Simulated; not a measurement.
# Calculated records

```cif
data_ca2p
_symmetry_space_group_name_H-M 'R-3m:H'
_symmetry_Int_Tables_number 166
_cell_length_a 4.1554
_cell_length_b 4.1554
_cell_length_c 20.1558
_cell_angle_alpha 90.000
_cell_angle_beta 90.000
_cell_angle_gamma 120.000
_cell_volume 301.41
loop_
_atom_site_label
_atom_site_type_symbol
_atom_site_symmetry_multiplicity
_atom_site_Wyckoff_symbol
_atom_site_fract_x
_atom_site_fract_y
_atom_site_fract_z
_atom_site_occupancy
Ca1 Ca 6 c 0.33333 0.66667 0.92819 1
P1 P 3 a 0.00000 0.00000 0.00000 1
_calc_subject 'Lattice dynamics of Ca2P (built on the sites of a database entry of Ba2N)'
_calc_method 'DFT PBEsol, scalar-relativistic, plane waves, norm-conserving pseudopotentials'
_calc_program 'unnamed code'
_calc_settings_of_one_run 'cutoff 925.187 eV, 12×12×12 k-mesh, Methfessel-Paxton occupations, smearing width 0.2 eV'
_calc_cost '4 runs, 4.1 min in all on 8 threads of Arm Neoverse V2, shared host (the runs of this entry)'
_calc_notes 'The structure was built from a prototype and need not be the compound’s stable phase. With no gap, or one that is small against the smearing, the frequencies hang on the k mesh and the smearing, most of all near Kohn anomalies. The phonon runs are without spin polarisation, although the cell has an odd electron count. The starting cell was built on a prototype and not taken from a measurement, so the phase need not exist. These are harmonic frequencies at zero temperature: anharmonic shifts, linewidths and thermal expansion are left out.'
_calc_space_group_after_relaxation_within_0p01_a 'R-3m'
_calc_volume_per_atom '33.5 Å³'
_calc_electronic_character 'no gap on this mesh'
_calc_highest_optical_mode_at_the_zone_centre_no_lo_to_term '258 cm⁻¹'
_calc_lowest_optical_zone_centre_mode '158 cm⁻¹'
_calc_imaginary_modes_at_gamma_the_only_wavevector_solved 'none'
```

[Logs are printed without paths, hosts, clocks, repeated set-up lines and the standing remarks that a program may print on its own settings, such as how far it seeks lower states.]

[Hosts, paths, dates, database ids (printed as entryN), source tags and the programs' standing remarks are cut or masked in the printed files.]
